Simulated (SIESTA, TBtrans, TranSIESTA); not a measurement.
# 3 layers of NaCl(001) between Na(100) leads: electron transport, part 4 of 5

How does 3 layers of NaCl(001) between Na(100) leads carry current as the voltage rises? The current runs along the third cell vector; the first and last atoms are layers of the leads.

SIESTA 5.4.2, TranSIESTA 5.4.2 and TBtrans 5.4.2; LDA, numerical atomic orbitals (SZP), PseudoDojo norm-conserving files converted to PSML; Green functions with half-infinite leads (the session's first sound run).

So far, transmission at the Fermi level: step 4 (transmission at zero bias) 0.0106; step 6 (bias 0.2 V) 0.0106. Also open channels of the lead: step 4 1.23.

### Step 8. Transmission and current under bias, bias 0.4 V

This step: LDA, numerical atomic orbitals (SZP), PseudoDojo norm-conserving files converted to PSML; open system by non-equilibrium Green functions (TBtrans 5.4.2).

File TBT.fdf:

```
TS.Voltage 0.4 eV
%block TBT.k
  12 0 0 0.0
  0 12 0 0.0
  0 0 1 0.0
%endblock TBT.k
%block TBT.Contour.line
  from -1.02 eV to 1.02 eV
  delta 0.04 eV
  method mid-rule
%endblock TBT.Contour.line
TBT.T.Bulk true
TBT.DOS.Gf true
TBT.T.Eig 0
TBT.Elecs.Eta 0.0001 eV
%include DEV.fdf
```

Launch:

```sh
$ OMP_NUM_THREADS=1 mpirun -n 4 tbtrans TBT.fdf > main.tbt0.4.out
```

What it wrote:

```text
[set-up: chosen lines alone; mixer, timer, moment and ruler lines and repeats of a warning are left out throughout]
                           *  WELCOME TO TBtrans  *
reinit: Reading from file TBT.fdf
reinit: System Label: DEV
tbt: Number of transport k-points = 74
tbt: Electronic temperature (reference)             =  300.0000 K
tbt: Voltage                                        =    0.4000 Volts
tbt:           >> Electrodes <<
tbt: >> Left
tbt:   Chemical shift                               =    0.200000 eV
tbt:   Electronic temperature                       =  300.000000 K
[...]
tbt:   Electronic temperature                       =  300.000000 K
tbt:   Electrode self-energy imaginary Eta          =  0.1000E-03 eV
ts:              >> TBtrans contour <<
 Left principal cell is perfect!
 Right principal cell is perfect!
Region (11): [A]-device
  [ 5 -- 15 ]
  [ 1 -- 4 ]
  [ 5 -- 8 ]
  [ 16 -- 19 ]
  [ 12 -- 15 ]
Region (3): [TRI] device region
tbt: [memory] sum of electrode and sparse: 1.266 MB
tbt: Estimated file size of DEV.TBT.nc: 2.280 MB
[...]
Currents (ensure entire Fermi function window):
Left -> Right, V [V] / I [A]: 0.400000     V / 0.170876E-06 A
Left -> Right, V [V] / P [W]: 0.400000     V / -.280656E-07 W
```

It took 6.6 s on 4 MPI ranks of Arm Neoverse V1, shared host; peak memory 0.17 GiB.

One spin; bias 0.4 V. Table of transmission by energy, zero at the mean Fermi level:

```tsv
energy (eV)	transmission
-1.000	0.00136
-0.960	0.00146
-0.880	0.00169
-0.840	0.00182
-0.800	0.00196
-0.720	0.00227
-0.680	0.00246
-0.640	0.00265
-0.560	0.00311
-0.520	0.00337
-0.440	0.00397
-0.400	0.00432
-0.360	0.00471
-0.280	0.00559
-0.240	0.00611
-0.200	0.00668
-0.120	0.00800
-0.080	0.00876
-0.040	0.00961
0.000	0.0105
0.040	0.0116
0.080	0.0127
0.120	0.0140
0.200	0.0169
0.240	0.0186
0.280	0.0204
0.360	0.0245
0.400	0.0269
0.440	0.0294
0.520	0.0350
0.560	0.0381
0.640	0.0449
0.680	0.0485
0.720	0.0524
0.800	0.0605
0.840	0.0648
0.880	0.0693
0.960	0.0786
1.000	0.0835
```

The current is 0.342 μA for both spins, so I/V is 0.0110 G0. TBtrans prints one spin, half of that. By hand: Landauer's sum over the window from -0.2 to 0.2 eV: T at five even points is 0.00668, 0.00838, 0.0105, 0.0134, 0.0169, Simpson's rule gives a mean of 0.0110, and I ≈ 77.48 µS × 0.0110 × 0.4 V = 0.340 μA, with sharp Fermi edges.

### Step 9. The open system under bias, bias 0.6 V

This step: LDA, numerical atomic orbitals (SZP), PseudoDojo norm-conserving files converted to PSML; open system by non-equilibrium Green functions (TranSIESTA 5.4.2).

The bias moves on to 0.6 V from the last converged density.

File DEV.fdf:

```
SystemLabel DEV
NumberOfAtoms 19
NumberOfSpecies 2
%block ChemicalSpeciesLabel
  1 11 Na
  2 17 Cl
%endblock ChemicalSpeciesLabel
LatticeConstant 1.0 Ang
%block LatticeVectors
  4.200000 0.000000 0.000000
  0.000000 4.200000 0.000000
  0.000000 0.000000 36.300000
%endblock LatticeVectors
AtomicCoordinatesFormat Ang
%block AtomicCoordinatesAndAtomicSpecies
  0.000000 0.000000 1.050000 1
  2.100000 2.100000 3.150000 1
  0.000000 0.000000 5.250000 1
  2.100000 2.100000 7.350000 1
  0.000000 0.000000 9.450000 1
  2.100000 2.100000 11.550000 1
  2.100000 2.100000 14.350000 2
  0.000000 0.000000 14.350000 1
  0.000000 0.000000 17.100000 2
  2.100000 2.100000 17.100000 1
  2.100000 2.100000 19.850000 2
  0.000000 0.000000 19.850000 1
  2.100000 2.100000 22.650000 1
  0.000000 0.000000 24.750000 1
  2.100000 2.100000 26.850000 1
  0.000000 0.000000 28.950000 1
  2.100000 2.100000 31.050000 1
  0.000000 0.000000 33.150000 1
  2.100000 2.100000 35.250000 1
%endblock AtomicCoordinatesAndAtomicSpecies
XC.Functional LDA
XC.Authors PW92
PAO.BasisSize SZP
PAO.EnergyShift 0.01 Ry
PAO.SplitNorm 0.15
Mesh.Cutoff 300 Ry
ElectronicTemperature 300 K
Spin non-polarized
MaxSCFIterations 120
SCF.MustConverge true
SCF.DM.Tolerance 0.002
SCF.H.Tolerance 0.03 eV
TS.SCF.DM.Tolerance 0.0001
TS.SCF.H.Tolerance 3.675e-04 Ry
SCF.Mixer.Method Pulay
SCF.Mixer.Weight 0.05
SCF.Mixer.History 4
WriteMullikenPop 1
%block kgrid.MonkhorstPack
  6 0 0 0.0
  0 6 0 0.0
  0 0 2 0.0
%endblock kgrid.MonkhorstPack
%block TS.Elecs
  Left
  Right
%endblock TS.Elecs
%block TS.Elec.Left
  HS ELEC.TSHS
  DM-init bulk
  chemical-potential Left
  semi-inf-direction -A3
  electrode-position 1
  bulk true
  Eta 0.0001 eV
  Out-of-core true
  tbt.Out-of-core false
%endblock TS.Elec.Left
%block TS.Elec.Right
  HS ELEC.TSHS
  DM-init bulk
  chemical-potential Right
  semi-inf-direction +A3
  electrode-position end -1
  bulk true
  Eta 0.0001 eV
  Out-of-core true
  tbt.Out-of-core false
%endblock TS.Elec.Right
%block TS.ChemPots
  Left
  Right
%endblock TS.ChemPots
%block TS.ChemPot.Left
  mu V/2
  contour.eq
    begin
      C-Left
      T-Left
    end
%endblock TS.ChemPot.Left
%block TS.Contour.C-Left
  part circle
  from -80.0 eV + V/2 to -10 kT + V/2
  points 40
  method g-legendre
%endblock TS.Contour.C-Left
%block TS.Contour.T-Left
  part tail
  from prev to inf
  points 10
  method g-fermi
%endblock TS.Contour.T-Left
%block TS.ChemPot.Right
  mu -V/2
  contour.eq
    begin
      C-Right
      T-Right
    end
%endblock TS.ChemPot.Right
%block TS.Contour.C-Right
  part circle
  from -80.0 eV - V/2 to -10 kT - V/2
  points 40
  method g-legendre
%endblock TS.Contour.C-Right
%block TS.Contour.T-Right
  part tail
  from prev to inf
  points 10
  method g-fermi
%endblock TS.Contour.T-Right
TS.Elecs.Neglect.Principal true
TS.Contours.Eq.Pole 2.5 eV
%block TS.Contours.nEq
  neq
%endblock TS.Contours.nEq
%block TS.Contour.nEq.neq
  part line
  from -|V|/2 - 5 kT to |V|/2 + 5 kT
  delta 0.02 eV
  method mid-rule
%endblock TS.Contour.nEq.neq
Diag.ParallelOverK true
SaveElectrostaticPotential true
DM.UseSaveDM true
SolutionMethod transiesta
TS.Voltage 0.6 eV
TS.SCF.dQ.Converge false
TS.Contours.nEq.Eta 0.005 eV
```

Launch:

```sh
$ OMP_NUM_THREADS=1 mpirun -n 4 siesta DEV.fdf > main.scf0.6.out
```

What it wrote:

```text
[...]
initatomlists: Number of atoms, orbitals, and projectors:     19   155   182
siesta: k-grid: Number of k-points = 46
ts: Voltage                                         =    0.6000 Volts
Attempting to read DM, EDM from TSDE file... Succeeded...
InitMesh: MESH = 48 x 48 x 384 = 884736
[...]
iscf     Eharris(eV)        E_KS(eV)     FreeEng(eV)     dDmax    Ef(eV) dHmax(eV)
[...]
ts-scf:   59   -23999.666776   -23999.665390   -23999.665390  0.000015 -3.431034  0.007136
ts-q:    92.805    35.813     0.184    35.813     0.195 -0.337E-02
[...]
ts-scf:   61   -23999.665587   -23999.666546   -23999.666546  0.000021 -3.431034  0.005602
ts-q:    92.805    35.813     0.184    35.813     0.195 -0.339E-02
ts-scf:   62   -23999.669205   -23999.667870   -23999.667870  0.000033 -3.431034  0.004603
[...]
SCF Convergence by DM+H criterion
max |DM_out - DM_in|         :     0.0000332078
max |H_out - H_in|      (eV) :     0.0046034076
     Q(TS) - Q(dev)          :    -0.0033937552
SCF cycle converged after 62 iterations
Total charge                  [Q]  :    164.99661
Excess charge                [dQ]  : -3.39376E-03
siesta:         Total =  -21196.010033
siesta:         Fermi =      -3.431034
Job completed
```

Run time: 2.1 min. Hardware: 4 MPI ranks; peak memory 0.96 GiB.

Electrostatic, planar mean. The potential energy less that at 0 V, bias 0.6 V by z:

```tsv
z (Å)	potential energy less that at 0 V, bias 0.6 V (eV)
0	0.3
2	0.300
4	0.300
6	0.299
8	0.301
10	0.295
12	0.305
14	0.216
16	0.0824
18	-0.0492
20	-0.197
22	-0.301
24	-0.296
26	-0.300
28	-0.298
30	-0.301
32	-0.301
34	-0.301
36	-0.302
```

The open region is not held to a fixed charge; it ends 0.0034 electron under neutrality, which is small. Between means over 1.5 Å inside either lead (below z = 11.6 and above 24.8 Å) the potential energy changes by 100 % of the bias.

### Step 10. Transmission and current under bias, bias 0.6 V

This step: LDA, numerical atomic orbitals (SZP), PseudoDojo norm-conserving files converted to PSML; open system by non-equilibrium Green functions (TBtrans 5.4.2).

Changes to TBT.fdf since step 8:

```diff
@@ -1,2 +1,2 @@
-TS.Voltage 0.4 eV
+TS.Voltage 0.6 eV
 %block TBT.k
```

Launch:

```sh
$ OMP_NUM_THREADS=1 mpirun -n 4 tbtrans TBT.fdf > main.tbt0.6.out
```

What it wrote:

```text
[set-up: chosen lines alone; mixer, timer, moment and ruler lines and repeats of a warning are left out throughout]
                           *  WELCOME TO TBtrans  *
reinit: Reading from file TBT.fdf
reinit: System Label: DEV
tbt: Number of transport k-points = 74
tbt: Electronic temperature (reference)             =  300.0000 K
tbt: Voltage                                        =    0.6000 Volts
tbt:           >> Electrodes <<
tbt: >> Left
tbt:   Chemical shift                               =    0.300000 eV
tbt:   Electronic temperature                       =  300.000000 K
[...]
tbt:   Electronic temperature                       =  300.000000 K
tbt:   Electrode self-energy imaginary Eta          =  0.1000E-03 eV
ts:              >> TBtrans contour <<
 Left principal cell is perfect!
 Right principal cell is perfect!
Region (11): [A]-device
  [ 5 -- 15 ]
  [ 1 -- 4 ]
  [ 5 -- 8 ]
  [ 16 -- 19 ]
  [ 12 -- 15 ]
Region (3): [TRI] device region
tbt: [memory] sum of electrode and sparse: 1.266 MB
tbt: Estimated file size of DEV.TBT.nc: 2.280 MB
[...]
Currents (ensure entire Fermi function window):
Left -> Right, V [V] / I [A]: 0.600000     V / 0.265709E-06 A
Left -> Right, V [V] / P [W]: 0.600000     V / -.605019E-07 W
```

Wall time 6.4 s (4 MPI ranks); peak memory 0.18 GiB.

One spin; bias 0.6 V. The transmission by energy, zero at the mean Fermi level:

```tsv
energy (eV)	transmission
-1.000	0.00135
-0.960	0.00145
-0.880	0.00168
-0.840	0.00181
-0.800	0.00195
-0.720	0.00226
-0.680	0.00244
-0.640	0.00264
-0.560	0.00309
-0.520	0.00335
-0.440	0.00395
-0.400	0.00430
-0.360	0.00468
-0.280	0.00556
-0.240	0.00607
-0.200	0.00663
-0.120	0.00794
-0.080	0.00869
-0.040	0.00953
0.000	0.0105
0.040	0.0115
0.080	0.0126
0.120	0.0138
0.200	0.0167
0.240	0.0183
0.280	0.0201
0.360	0.0242
0.400	0.0265
0.440	0.0290
0.520	0.0345
0.560	0.0375
0.640	0.0441
0.680	0.0476
0.720	0.0513
0.800	0.0593
0.840	0.0635
0.880	0.0678
0.960	0.0769
1.000	0.0817
```

The current is 0.531 μA for both spins, so I/V is 0.0114 G0. TBtrans prints one spin, half of that.

### Step 11. Self-consistent junction under bias, bias 0.8 V

This step: LDA, numerical atomic orbitals (SZP), PseudoDojo norm-conserving files converted to PSML; open system by non-equilibrium Green functions (TranSIESTA 5.4.2).

The bias moves on to 0.8 V from the last converged density.

Changes to DEV.fdf since step 9:

```diff
@@ -143,3 +143,3 @@
 SolutionMethod transiesta
-TS.Voltage 0.6 eV
+TS.Voltage 0.8 eV
 TS.SCF.dQ.Converge false
```

Launch:

```sh
$ OMP_NUM_THREADS=1 mpirun -n 4 siesta DEV.fdf > main.scf0.8.out
```

What it wrote:

```text
[...]
initatomlists: Number of atoms, orbitals, and projectors:     19   155   182
siesta: k-grid: Number of k-points = 46
ts: Voltage                                         =    0.8000 Volts
Attempting to read DM, EDM from TSDE file... Succeeded...
InitMesh: MESH = 48 x 48 x 384 = 884736
[...]
iscf     Eharris(eV)        E_KS(eV)     FreeEng(eV)     dDmax    Ef(eV) dHmax(eV)
[...]
ts-scf:  107   -23999.656997   -23999.659267   -23999.659267  0.000130 -3.431034  0.006765
ts-q:    92.805    35.813     0.184    35.813     0.195 -0.349E-02
[...]
ts-scf:  109   -23999.657851   -23999.660046   -23999.660046  0.000150 -3.431034  0.004791
ts-q:    92.805    35.813     0.184    35.813     0.195 -0.366E-02
ts-scf:  110   -23999.662455   -23999.661243   -23999.661243  0.000094 -3.431034  0.001984
[...]
SCF Convergence by DM+H criterion
max |DM_out - DM_in|         :     0.0000942951
max |H_out - H_in|      (eV) :     0.0019841037
     Q(TS) - Q(dev)          :    -0.0036611310
SCF cycle converged after 110 iterations
Total charge                  [Q]  :    164.99634
Excess charge                [dQ]  : -3.66113E-03
siesta:         Total =  -21196.003406
siesta:         Fermi =      -3.431034
Job completed
```

It took 4 min on 4 MPI ranks; peak memory 0.94 GiB.

Electrostatic, planar mean. Table of potential energy less that at 0 V, bias 0.8 V by z:

z (Å), potential energy less that at 0 V, bias 0.8 V (eV) and a bar from the least value:
```
        0      0.400 ##############################
        1      0.400 ##############################
        2      0.400 ##############################
        3      0.400 ##############################
        4      0.400 ##############################
        5      0.399 ##############################
        6      0.399 ##############################
        7      0.400 ##############################
        8      0.402 ##############################
        9      0.399 ##############################
       10      0.395 ##############################
       11      0.405 ##############################
       12      0.407 ##############################
       13      0.360 ############################
       14      0.292 ##########################
       15      0.225 #######################
       16      0.115 ###################
       17      0.024 ################
       18     -0.061 #############
       19     -0.180 ########
       20     -0.259 ######
       21     -0.332 ###
       22     -0.401 
       23     -0.410 
       24     -0.396 #
       25     -0.397 
       26     -0.402 
       27     -0.400 
       28     -0.399 
       29     -0.402 
       30     -0.404 
       31     -0.403 
       32     -0.403 
       33     -0.403 
       34     -0.402 
       35     -0.402 
       36     -0.402
```

The open region is not held to a fixed charge; it ends 0.0037 electron under neutrality, which is small. Between means over 1.5 Å inside either lead (below z = 11.6 and above 24.8 Å) the potential energy changes by 100 % of the bias.

### Step 12. Transmission and current under bias, bias 0.8 V

This step: LDA, numerical atomic orbitals (SZP), PseudoDojo norm-conserving files converted to PSML; open system by non-equilibrium Green functions (TBtrans 5.4.2).

Changes to TBT.fdf since step 10:

```diff
@@ -1,2 +1,2 @@
-TS.Voltage 0.6 eV
+TS.Voltage 0.8 eV
 %block TBT.k
```

Launch:

```sh
$ OMP_NUM_THREADS=1 mpirun -n 4 tbtrans TBT.fdf > main.tbt0.8.out
```

What it wrote:

```text
[set-up: chosen lines alone; mixer, timer, moment and ruler lines and repeats of a warning are left out throughout]
                           *  WELCOME TO TBtrans  *
reinit: Reading from file TBT.fdf
reinit: System Label: DEV
tbt: Number of transport k-points = 74
tbt: Electronic temperature (reference)             =  300.0000 K
tbt: Voltage                                        =    0.8000 Volts
tbt:           >> Electrodes <<
tbt: >> Left
tbt:   Chemical shift                               =    0.400000 eV
tbt:   Electronic temperature                       =  300.000000 K
[...]
tbt:   Electronic temperature                       =  300.000000 K
tbt:   Electrode self-energy imaginary Eta          =  0.1000E-03 eV
ts:              >> TBtrans contour <<
 Left principal cell is perfect!
 Right principal cell is perfect!
Region (11): [A]-device
  [ 5 -- 15 ]
  [ 1 -- 4 ]
  [ 5 -- 8 ]
  [ 16 -- 19 ]
  [ 12 -- 15 ]
Region (3): [TRI] device region
tbt: [memory] sum of electrode and sparse: 1.266 MB
tbt: Estimated file size of DEV.TBT.nc: 2.280 MB
[...]
Currents (ensure entire Fermi function window):
Left -> Right, V [V] / I [A]: 0.800000     V / 0.371124E-06 A
Left -> Right, V [V] / P [W]: 0.800000     V / -.103602E-06 W
```

Elapsed: 6.5 s, on 4 MPI ranks; peak memory 0.18 GiB.

One spin; bias 0.8 V. Table of transmission by energy, zero at the mean Fermi level:

energy (eV), transmission and a bar:
```
   -1.000     0.0013 
   -0.960     0.0014 
   -0.880     0.0017 
   -0.840     0.0018 
   -0.800     0.0019 
   -0.720     0.0022 
   -0.680     0.0024 
   -0.640     0.0026 
   -0.560     0.0031 #
   -0.520     0.0033 #
   -0.440     0.0039 #
   -0.400     0.0043 #
   -0.360     0.0046 #
   -0.280     0.0055 ##
   -0.240     0.0060 ##
   -0.200     0.0066 ##
   -0.120     0.0078 ##
   -0.080     0.0086 ###
   -0.040     0.0094 ###
    0.000     0.0103 ###
    0.040     0.0113 ####
    0.080     0.0124 ####
    0.120     0.0136 #####
    0.200     0.0164 ######
    0.240     0.0180 ######
    0.280     0.0198 #######
    0.360     0.0238 #########
    0.400     0.0260 #########
    0.440     0.0284 ##########
    0.520     0.0337 ############
    0.560     0.0367 ##############
    0.640     0.0431 ################
    0.680     0.0465 #################
    0.720     0.0501 ###################
    0.800     0.0578 ######################
    0.840     0.0619 #######################
    0.880     0.0661 #########################
    0.960     0.0749 ############################
    1.000     0.0795 ##############################
```

The current is 0.742 μA for both spins, so I/V is 0.0120 G0. TBtrans prints one spin, half of that.

### Step 13. The open system under bias, bias 1 V

This step: LDA, numerical atomic orbitals (SZP), PseudoDojo norm-conserving files converted to PSML; open system by non-equilibrium Green functions (TranSIESTA 5.4.2).

The bias moves on to 1 V from the last converged density.

Changes to DEV.fdf since step 11:

```diff
@@ -143,3 +143,3 @@
 SolutionMethod transiesta
-TS.Voltage 0.8 eV
+TS.Voltage 1.0 eV
 TS.SCF.dQ.Converge false
```

Launch:

```sh
$ OMP_NUM_THREADS=1 mpirun -n 4 siesta DEV.fdf > main.scf1.out
```

What it wrote:

```text
[...]
initatomlists: Number of atoms, orbitals, and projectors:     19   155   182
siesta: k-grid: Number of k-points = 46
ts: Voltage                                         =    1.0000 Volts
Attempting to read DM, EDM from TSDE file... Succeeded...
InitMesh: MESH = 48 x 48 x 384 = 884736
[...]
iscf     Eharris(eV)        E_KS(eV)     FreeEng(eV)     dDmax    Ef(eV) dHmax(eV)
[...]
ts-scf:   31   -23999.654168   -23999.657548   -23999.657548  0.000126 -3.431034  0.015990
ts-q:    92.804    35.813     0.184    35.813     0.195 -0.366E-02
[...]
ts-scf:   33   -23999.650535   -23999.652532   -23999.652532  0.000022 -3.431034  0.005196
ts-q:    92.804    35.813     0.184    35.813     0.195 -0.380E-02
ts-scf:   34   -23999.652781   -23999.652649   -23999.652649  0.000022 -3.431034  0.004963
[...]
SCF Convergence by DM+H criterion
max |DM_out - DM_in|         :     0.0000223718
max |H_out - H_in|      (eV) :     0.0049627902
     Q(TS) - Q(dev)          :    -0.0038043458
SCF cycle converged after 34 iterations
Total charge                  [Q]  :    164.99620
Excess charge                [dQ]  : -3.80435E-03
siesta:         Total =  -21195.994812
siesta:         Fermi =      -3.431034
Job completed
```

Elapsed: 82 s, on 4 MPI ranks; peak memory 0.94 GiB.

Electrostatic, planar mean. Table of potential energy less that at 0 V, bias 1 V by z:

z (Å), potential energy less that at 0 V, bias 1 V (eV) and a bar from the least value:
```
        0      0.500 ##############################
        1      0.500 ##############################
        2      0.500 ##############################
        3      0.500 ##############################
        4      0.499 ##############################
        5      0.499 ##############################
        6      0.499 ##############################
        7      0.499 ##############################
        8      0.502 ##############################
        9      0.498 ##############################
       10      0.492 ##############################
       11      0.505 ##############################
       12      0.508 ##############################
       13      0.450 ############################
       14      0.366 ##########################
       15      0.284 #######################
       16      0.147 ###################
       17      0.034 ################
       18     -0.072 #############
       19     -0.221 #########
       20     -0.321 ######
       21     -0.414 ###
       22     -0.501 
       23     -0.512 
       24     -0.494 #
       25     -0.496 
       26     -0.502 
       27     -0.499 
       28     -0.498 
       29     -0.502 
       30     -0.505 
       31     -0.505 
       32     -0.504 
       33     -0.503 
       34     -0.503 
       35     -0.503 
       36     -0.503
```

The open region is not held to a fixed charge; it ends 0.0038 electron under neutrality, which is small. Between means over 1.5 Å inside either lead (below z = 11.6 and above 24.8 Å) the potential energy changes by 100 % of the bias.

(Continued in part 5 of 5.)

[Logs are printed without paths, hosts, clocks, repeated set-up lines and the standing remarks that a program may print on its own settings, such as how far it seeks lower states.]

[Hosts, paths, dates, database ids (printed as entryN), source tags and the programs' standing remarks are cut or masked in the printed files.]

[The hand estimate by Mott's formula is printed only where it lies within 25 % of the full integral.]
